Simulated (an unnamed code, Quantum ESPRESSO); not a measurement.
# Basis and cost in pwcond: vacuum gap of 4.5 Å between two Li(100) faces, part 2 of 4

How small a basis still gives the transmission? The junction: vacuum gap of 4.5 Å between two Li(100) faces.

Quantum ESPRESSO 7.5; plane-wave DFT, PBE, GBRV ultrasoft pseudopotentials; cross-check by the unnamed code with PAW datasets.

So far. Step 2 (Self-consistent run): The run needed 34 iterations to bring the estimated error under 1e-07 Ry; the largest force on any atom, held or free, is 0.22 eV/Å.

**3. The same in the unnamed code**

A second code with its own PAW datasets, on the same atoms.

Level of this step: plane-wave DFT, PBE, unnamed-code PAW (unnamed code).

Contents of input.yaml:

```yaml
crystal:
  lattice:
    - [3.44, 0.0, 0.0]
    - [0.0, 3.44, 0.0]
    - [0.0, 0.0, 30.3]
  atoms:
    - { symbol: Li, position: [0.0, 0.0, 0.0] }
    - { symbol: Li, position: [0.5, 0.5, 0.0567656766] }
    - { symbol: Li, position: [0.0, 0.0, 0.1135313531] }
    - { symbol: Li, position: [0.5, 0.5, 0.1702970297] }
    - { symbol: Li, position: [0.0, 0.0, 0.2270627063] }
    - { symbol: Li, position: [0.5, 0.5, 0.2838283828] }
    - { symbol: Li, position: [0.0, 0.0, 0.3405940594] }
    - { symbol: Li, position: [0.5, 0.5, 0.397359736] }
    - { symbol: Li, position: [0.0, 0.0, 0.5458745875] }
    - { symbol: Li, position: [0.5, 0.5, 0.602640264] }
    - { symbol: Li, position: [0.0, 0.0, 0.6594059406] }
    - { symbol: Li, position: [0.5, 0.5, 0.7161716172] }
    - { symbol: Li, position: [0.0, 0.0, 0.7729372937] }
    - { symbol: Li, position: [0.5, 0.5, 0.8297029703] }
    - { symbol: Li, position: [0.0, 0.0, 0.8864686469] }
    - { symbol: Li, position: [0.5, 0.5, 0.9432343234] }
kpoints:
  mp_grid: { grid: [7, 7, 1] }
hamiltonian:
  xc: pbe
scf:
  occupations: { method: fermi_dirac, width: 0.1 }
  convergence: { dr2_threshold: 1.0e-08 }
output:
  transmission: { leads: [[0, 2]], e_range: [-0.4, 0.4], de: 0.4, kmesh: [6, 6] }
  write_potential: true
  write_density: true
  volumetric_format: npy
```

The run is started by

```console
$ dft run input.yaml --threads 4 --pin off --max-ram 8192MiB --backend cpu --events-out ev --progress --plain --runs-dir out
```

Numbers of over 12 decimals in the logs are rounded to 6 here.

Output:

```text
Engine: dft, aarch64-unknown-linux-gnu
Pseudopotentials: kind: paw
Pseudopotential: Li, paw, valence charge 3, recommended cutoff 420 eV (normal), Li.paw
Functional definition: PBE
  parameter kappa = 0.804
  parameter beta = 0.066725
  exchange = pbe_x(kappa = kappa, mu = beta*pi^2/3)
  correlation = pbe_c(beta = beta)
Crystal: 16 atoms, lattice volume = 358.558 Å³
Basis set: ecut = 420 eV, 6985 PW (Γ)
Bands: 40, of which v1, the nominal top of the filled ones, is band 24 counted from 1 (23 counted from 0)
Symmetry: 16 space group operations
Space group: P4/nmm (ITA 129), of the structure as read, at distance tolerance 7.1e-5 Å
k-points: 10 of 49
Non-local potential: Li, projectors of the file, l = 0: 3, l = 1: 2, l = 2: 1
PAW form: soft (Blöchl's): semilocal exchange-correlation on the pseudo side does not see the compensation charge
PAW one-centre angular grid: Li, 110 points (default); XC on 64 Gauss nodes
Initial density: superposition of atomic densities (neutral atoms: chi_scale 0, normalization atom), corrected by the library's trained network
Initial wavefunctions: pseudopotential atomic-orbital guess
Functional: x = pbe(κ = 0.804, μ = 0.219515), c = pbe(β = 0.066725)
SCF iter   1: F=—  HF=-3274.469830 eV  |F-HF|=—  |Δ(HF+E_count)|=         —  Δρ=9.96e-4  dr2=1.80e-1  ethr=1.77e-3  ⟨swp⟩=11.8  Hψ=2487  notcnv=0  defer=13
preconditioner: auto → Kerker (q_TF=auto, 1.951 Å⁻¹)  [metal: Δε(μ)=0.024 eV  Ē_g=3.803 eV  σ=0.100 eV  W_gap=0.06  n_scr=46 (ndim 8)  ℏωp=7.8 eV  f_vac=0.006  D(μ)=8.49/eV (n_scr^D=54)]
SCF iter   2: F=—  HF=-3274.466577 eV  |F-HF|=—  |Δ(HF+E_count)|=   3.25e-3  Δρ=7.71e-4  dr2=1.08e-1  ethr=3.75e-4  ⟨swp⟩=1.1  Hψ=482  notcnv=0  defer=14
SCF iter   3: F=—  HF=-3274.463149 eV  |F-HF|=—  |Δ(HF+E_count)|=   3.43e-3  Δρ=4.40e-4  dr2=2.19e-2  ethr=2.26e-4  ⟨swp⟩=1.0  Hψ=371  notcnv=0  defer=14
SCF iter   4: F=—  HF=-3274.462121 eV  |F-HF|=—  |Δ(HF+E_count)|=   1.03e-3  Δρ=1.53e-4  dr2=4.89e-4  ethr=4.56e-5  ⟨swp⟩=1.0  Hψ=371  notcnv=0  defer=14
SCF iter   5: F=—  HF=-3274.462185 eV  |F-HF|=—  |Δ(HF+E_count)|=   6.40e-5  Δρ=4.52e-5  dr2=3.13e-5  ethr=1.02e-6  ⟨swp⟩=2.0  Hψ=427  notcnv=0  defer=14
SCF iter   6: F=—  HF=-3274.462185 eV  |F-HF|=—  |Δ(HF+E_count)|=   3.47e-7  Δρ=1.33e-5  dr2=3.36e-6  ethr=6.53e-8  ⟨swp⟩=2.0  Hψ=396  notcnv=0  defer=14
SCF iter   7: F=—  HF=-3274.462215 eV  |F-HF|=—  |Δ(HF+E_count)|=   3.05e-5  Δρ=2.45e-6  dr2=1.68e-7  ethr=7.01e-9  ⟨swp⟩=1.9  Hψ=411  notcnv=0  defer=14
SCF iter   8: F=—  HF=-3274.462215 eV  |F-HF|=—  |Δ(HF+E_count)|=   8.78e-9  Δρ=6.51e-7  dr2=1.18e-8  ethr=3.51e-10  ⟨swp⟩=1.7  Hψ=396  notcnv=0  defer=14
SCF iter   9: F=-3274.462215 eV  HF=-3274.462215 eV  |F-HF|=7.62e-10  |Δ(HF+E_count)|=    0.00e0  Δρ=1.81e-7  dr2=9.87e-10  ethr=2.08e-11  ⟨swp⟩=9.9  Hψ=1231  notcnv=0
SCF 1 converged in 9 iterations: F = -3274.462215 eV  dr2 = 9.87e-10
  greatest PAW one-centre occupation: 1.000 electrons in one spin orbital (limit 2), on the Li atom at site 8 (counted from 0), in its partial waves of l = 0
transmission: 42 of 390 steps passed
transmission: 78 of 390 steps passed
[...]
transmission: 390 of 390 steps passed
SCF converged after 9 iterations
Free energy (F): -3274.462215 eV
Harris-Foulkes:  -3274.462215 eV  (|F-HF|=7.62e-10)
Internal energy: -3274.180236 eV  (E = F + TS)
E sigma→0 (E₀):  -3274.321226 eV
Entropy (-TS):   -0.281980 eV (-17.624 meV/atom)
Fermi energy:    0.702449 eV
--- Per-component energies (eV) ---
  E_band       = -1479.431790
  E_kinetic    = 337.600329
  E_local      = -2883.814474  (includes V_loc(G=0)·N_el)
  E_nonlocal   = -532.088522
  E_hartree    = 1003.373447
  E_xc         = -159.858480
  E_vxc        = -205.748765  (∫ρ·V_xc dr)
  E_paw        = -336.109148  (= ΣΔE_a)
  E_vpaw       = -202.127095  (= ΣTr[D̂ρ^β])
  E_aug_tail   = 0.000104  (compensation charges beyond the density's cutoff)
  E_ewald      = -703.283492
  E_smearing   = -0.281980  (= −TS)
  E_closure    = 0.000000  (closes the sum)
  Σ components = -3274.462215   (vs F -3274.462215, Δ=0.00e0)
--- Band table (eV; the first three rows and the last of 10) ---
  k-point 0: bands = [... 20 lower, -2.0990, -1.6720, -1.3557, -0.7046, -0.4443, 0.5331, 0.6240, 1.9959, ... 12 higher]
  k-point 1: bands = [... 20 lower, -1.9054, -1.4823, -1.1622, -0.5218, -0.2512, 0.6995, 0.8058, 2.1213, ... 12 higher]
  k-point 2: bands = [... 20 lower, -1.3262, -0.9188, -0.5938, 0.0010, 0.2892, 1.1022, 1.2353, 2.0670, ... 12 higher]
  k-point 9: bands = [... 20 lower, 1.1086, 1.2362, 1.3172, 1.4329, 1.7347, 1.7452, 2.0962, 2.1403, ... 12 higher]
--- Transmission ---
  basis      : 101 plane waves across, 39 finite elements along
  points     : 10, standing for a mesh of 6 x 6
  energies   : 3 from -0.400000 to 0.400000 eV about the Fermi level, 0.400000 eV apart; the leads are filled to 0.000000 eV, and channels, transmission and decay are at 0.000000 eV
  crystal 0  : Li2, at the sites [0, 2], period 3.4400 Å, over 27.52 Å; its Hamiltonian steps by up to 11.4 meV
    offset         : up to 0.0000 Å between an atom of the period and one for which it stands
    channels       : 1.250000e0 a spin
    conductance    : none, the energies end too early or step too widely for 300 K: set another output.transmission.e_range or a lower de, or, where they end at an eighth of basis.ecutwfc, a higher one
    slowest decay  : 0.2522 /Å at (0.5000, 0.5000)
  junction   : crystal 0 to crystal 0, -0.16 to 26.70 Å
    transmission   : 3.442263e-1 a spin
    conductance    : none, the energies end too early or step too widely for 300 K: set another output.transmission.e_range or a lower de, or, where they end at an eighth of basis.ecutwfc, a higher one
```

Run time: 14 s. Hardware: 4 threads of Arm Neoverse V1, shared host; peak memory 0.7 GiB.

Numbers from this step:

| Item | Value |
| --- | --- |
| free energy | -3274.4622 eV |
| energy at zero smearing | -3274.3212 eV |
| smearing term TS | 0.2820 eV |
| Fermi energy | 0.7024 eV |
| symmetry operations | 16 |
| transmission at the Fermi level, one spin | 0.3442 |
| lead channels at the Fermi level, one spin | 1.25 |
| step of the lead's Hamiltonian over a period | 11.4 meV |

Per spin; mean over the k mesh across the current. The transmission, zone mean by energy, zero at the Fermi level:

| energy (eV) | transmission, zone mean |
| --- | --- |
| -0.400 | 0.258 |
| 0.000 | 0.344 |
| 0.400 | 0.450 |

Per spin; mean over the k mesh across the current. The open channels, zone mean by energy, zero at the Fermi level:

```
energy (eV)  open channels, zone mean
     -0.400                      1.03
      0.000                      1.25
      0.400                      1.19
```

[end of part 2 of 4]

[Logs are printed without paths, hosts, clocks, repeated set-up lines and the standing remarks that a program may print on its own settings, such as how far it seeks lower states.]

[Hosts, paths, dates, database ids (printed as entryN), source tags and the programs' standing remarks are cut or masked in the printed files.]

[Maps of the electrostatic potential energy from the unnamed code leave out the sawtooth potential of an applied field or a dipole correction, so their vacuum need not be flat; planar profiles and work functions include it.]
